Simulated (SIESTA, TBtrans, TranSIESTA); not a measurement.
# 11 atomic layers of Ge(001), Ge-terminated, between Au(100) leads (relaxed at zero bias, lead layers held): electron transport, part 4 of 4

Which level of theory is enough for the transmission of 11 atomic layers of Ge(001), Ge-terminated, between Au(100) leads (relaxed at zero bias, lead layers held)? The current runs along the third cell vector; the first and last atoms are layers of the leads.

SIESTA 5.4.2, TranSIESTA 5.4.2 and TBtrans 5.4.2; PBE, numerical atomic orbitals (DZP), PseudoDojo norm-conserving files converted to PSML; other levels are named step by step (the session's first sound run).

So far, transmission at the Fermi level: step 5 (T(E) at 0 V) 0.195; step 7 (case periodic cell) 0.193; step 9 (case basis SZP, periodic cell) 0.191; step 11 (LDA PseudoDojo norm-conserving, case functional LDA, periodic …) 0.217.

**13. T(E) at 0 V (run 2)**

This step: PBE, numerical atomic orbitals (DZP), PseudoDojo norm-conserving files converted to PSML; Hamiltonian of the periodic cell between leads' self-energies (TBtrans 5.4.2).

Contents of TBT.fdf:

```
TS.Voltage 0 eV
TBT.HS DEV.TSHS
%block TBT.k
  24 0 0 0.0
  0 24 0 0.0
  0 0 1 0.0
%endblock TBT.k
%block TBT.Contour.line
  from -0.62 eV to 0.62 eV
  delta 0.04 eV
  method mid-rule
%endblock TBT.Contour.line
TBT.T.Bulk true
TBT.DOS.Gf true
TBT.T.Eig 0
TBT.Elecs.Eta 0.0001 eV
%include DEV.fdf
```

Run with:

```bash
$ OMP_NUM_THREADS=1 mpirun -n 4 tbtrans TBT.fdf > dense.tbt0.out
```

Log:

```text
[set-up: chosen lines alone; mixer, timer, moment and ruler lines and repeats of a warning are left out throughout]
                           *  WELCOME TO TBtrans  *
reinit: Reading from file TBT.fdf
reinit: System Label: DEV
tbt: Number of transport k-points = 290
tbt: Electronic temperature (reference)             =  300.0000 K
tbt: No applied bias
tbt:           >> Electrodes <<
tbt: >> Left
tbt:   Chemical shift                               =    0.000000 eV
tbt:   Electronic temperature                       =  300.000000 K
[...]
tbt:   Electronic temperature                       =  300.000000 K
tbt:   Electrode self-energy imaginary Eta          =  0.1000E-03 eV
ts:              >> TBtrans contour <<
 Left principal cell is perfect!
 Right principal cell is perfect!
Region (21): [A]-device
  [ 9 -- 29 ]
  [ 1 -- 8 ]
  [ 9 -- 14 ]
  [ 30 -- 37 ]
  [ 23 -- 29 ]
Region (5): [TRI] device region
tbt: [memory] sum of electrode and sparse: 11.670 MB
tbt: Estimated file size of DEV.TBT.nc: 23.851 MB
[...]
Currents (ensure entire Fermi function window):
Left -> Right, V [V] / I [A]:  0.00000     V /  0.00000     A
Left -> Right, V [V] / P [W]:  0.00000     V /  0.00000     W
```

Run time: 15 min. Hardware: 4 MPI ranks of Arm Neoverse V1, shared host; peak memory 0.23 GiB.

One spin. The transmission by energy, zero at the Fermi level:

energy (eV), transmission and a bar from the least value:
```
   -0.600      0.181 ##########
   -0.560      0.159 ######
   -0.480      0.127 
   -0.440      0.127 
   -0.360      0.140 ##
   -0.320      0.150 ####
   -0.240      0.168 ########
   -0.200      0.175 #########
   -0.160      0.181 ##########
   -0.080      0.186 ###########
   -0.040      0.186 ###########
    0.000      0.185 ###########
    0.040      0.190 ############
    0.080      0.197 #############
    0.160      0.218 #################
    0.200      0.230 ####################
    0.240      0.240 ######################
    0.320      0.255 ########################
    0.360      0.268 ###########################
    0.440      0.274 ############################
    0.480      0.278 #############################
    0.520      0.284 ##############################
    0.560      0.283 ##############################
    0.600      0.276 #############################
```

The conductance is 0.188 G0, 5.8 % under that of the case PBE, DZP. Per area that is a resistance of 0.0120 Ω µm², or 10.8 fΩ m² once the contact resistance of the lead's 1.891 channels (thermal mean) is taken off.

**14. Levels compared**

This step: transmission of one junction over levels of basis, functional and code, with cost (SIESTA post-processed).

The levels are set side by side. They share one geometry, unless a row names other leads, so they differ by the settings that each row names.

Times from shared hosts. All levels:

| level | program | T at E_F, sum over listed spins | conductance (G0) | r.m.s. of T(E) from the first row | core-minutes, all zero-bias steps |
| --- | --- | --- | --- | --- | --- |
| PBE, DZP | TBtrans | 0.1948 | 0.1991 | 0 | 63.2 |
| periodic cell | TBtrans | 0.1929 | 0.1966 | 0.002824 | 54.9 |
| basis SZP, periodic cell | TBtrans | 0.191 | 0.1907 | 0.009806 | 21.1 |
| functional LDA, periodic cell | TBtrans | 0.2173 | 0.221 | 0.02223 | 50.58 |
| periodic cell, transverse k mesh 24×24 | TBtrans | 0.1852 | 0.1877 | 0.02297 | 99.46 |

1e-10 stands for smaller values and for energies where a level's lead has no channel. Transmission against energy, zero at the Fermi level:

| energy (eV) | PBE, DZP | periodic cell | basis SZP, periodic cell | functional LDA, periodic cell | periodic cell, transverse k mesh … |
| --- | --- | --- | --- | --- | --- |
| -0.600 | 0.168 | 0.166 | 0.160 | 0.184 | 0.181 |
| -0.560 | 0.155 | 0.151 | 0.144 | 0.168 | 0.159 |
| -0.520 | 0.139 | 0.135 | 0.131 | 0.156 | 0.137 |
| -0.440 | 0.130 | 0.128 | 0.125 | 0.152 | 0.127 |
| -0.400 | 0.128 | 0.125 | 0.123 | 0.147 | 0.133 |
| -0.360 | 0.130 | 0.127 | 0.128 | 0.147 | 0.140 |
| -0.320 | 0.137 | 0.136 | 0.139 | 0.156 | 0.150 |
| -0.280 | 0.149 | 0.148 | 0.150 | 0.168 | 0.159 |
| -0.200 | 0.169 | 0.165 | 0.164 | 0.186 | 0.175 |
| -0.160 | 0.175 | 0.171 | 0.167 | 0.191 | 0.181 |
| -0.120 | 0.178 | 0.173 | 0.168 | 0.194 | 0.184 |
| -0.080 | 0.181 | 0.177 | 0.173 | 0.201 | 0.186 |
| -0.040 | 0.186 | 0.183 | 0.177 | 0.208 | 0.186 |
| 0.000 | 0.195 | 0.193 | 0.191 | 0.217 | 0.185 |
| 0.040 | 0.216 | 0.214 | 0.206 | 0.239 | 0.190 |
| 0.080 | 0.226 | 0.223 | 0.207 | 0.248 | 0.197 |
| 0.120 | 0.224 | 0.223 | 0.205 | 0.246 | 0.206 |
| 0.160 | 0.220 | 0.221 | 0.205 | 0.242 | 0.218 |
| 0.200 | 0.217 | 0.219 | 0.204 | 0.239 | 0.230 |
| 0.280 | 0.219 | 0.222 | 0.211 | 0.241 | 0.251 |
| 0.320 | 0.220 | 0.223 | 0.211 | 0.242 | 0.255 |
| 0.360 | 0.222 | 0.225 | 0.214 | 0.244 | 0.268 |
| 0.400 | 0.226 | 0.228 | 0.218 | 0.247 | 0.274 |
| 0.440 | 0.231 | 0.232 | 0.223 | 0.253 | 0.274 |
| 0.520 | 0.243 | 0.243 | 0.234 | 0.269 | 0.284 |
| 0.560 | 0.259 | 0.261 | 0.258 | 0.290 | 0.283 |
| 0.600 | 0.263 | 0.256 | 0.240 | 0.285 | 0.276 |

**15. What came out**

```json
{
  "conductance, PBE, DZP": "0.199 G₀",
  "conductance, periodic cell": "0.197 G₀",
  "conductance, basis SZP, periodic cell": "0.191 G₀",
  "conductance, functional LDA, periodic cell": "0.221 G₀",
  "conductance, periodic cell, transverse k mesh 24×24": "0.188 G₀",
  "largest force component left on a free atom in the relaxation shown, at its settings": "0.0747 eV/Å"
}
```

The conductance is 0.199 G0 by PBE, DZP and spans 0.188 (periodic cell, transverse k mesh 24×24) to 0.221 G0 (functional LDA, periodic cell) over the 5 levels of the ladder counted here; side tests aren't counted. So the choice matters moderately. In the case PBE, DZP the junction passes 10 % of what the lead's channels allow. Among rungs that give a conductance the cost spans 21 to 99 core-minutes on shared hosts, where costs within about 30 % count as alike and the number of cycles enters too; among the ladder's rungs the cheapest within 10 % of the conductance by PBE, DZP is basis SZP, periodic cell, a match at the Fermi level that need not hold over the whole curve. T(E) is not on one transverse mesh throughout (12×12 and 24×24), so differences between cases hold the meshes' errors too. TranSIESTA warns that the electrodes have fewer than the 20 k-points along the current that it recommends. The first level has open boundaries; rungs on a periodic cell are best compared with each other, since against an open run the change of boundary enters too. The barrier is strained to the lead's lattice, with one termination and registry; semilocal functionals give it too small a gap. Spin-orbit coupling is left out. Of the session's 17 records, 4 are not shown: repeated electrode runs and relaxations, cycles of the same form as earlier ones, some side tests of settings, or summaries that rest on unsound runs.

[Logs are printed without paths, hosts, clocks, repeated set-up lines and the standing remarks that a program may print on its own settings, such as how far it seeks lower states.]

[Hosts, paths, dates, database ids (printed as entryN), source tags and the programs' standing remarks are cut or masked in the printed files.]

[The hand estimate by Mott's formula is printed only where it lies within 25 % of the full integral.]
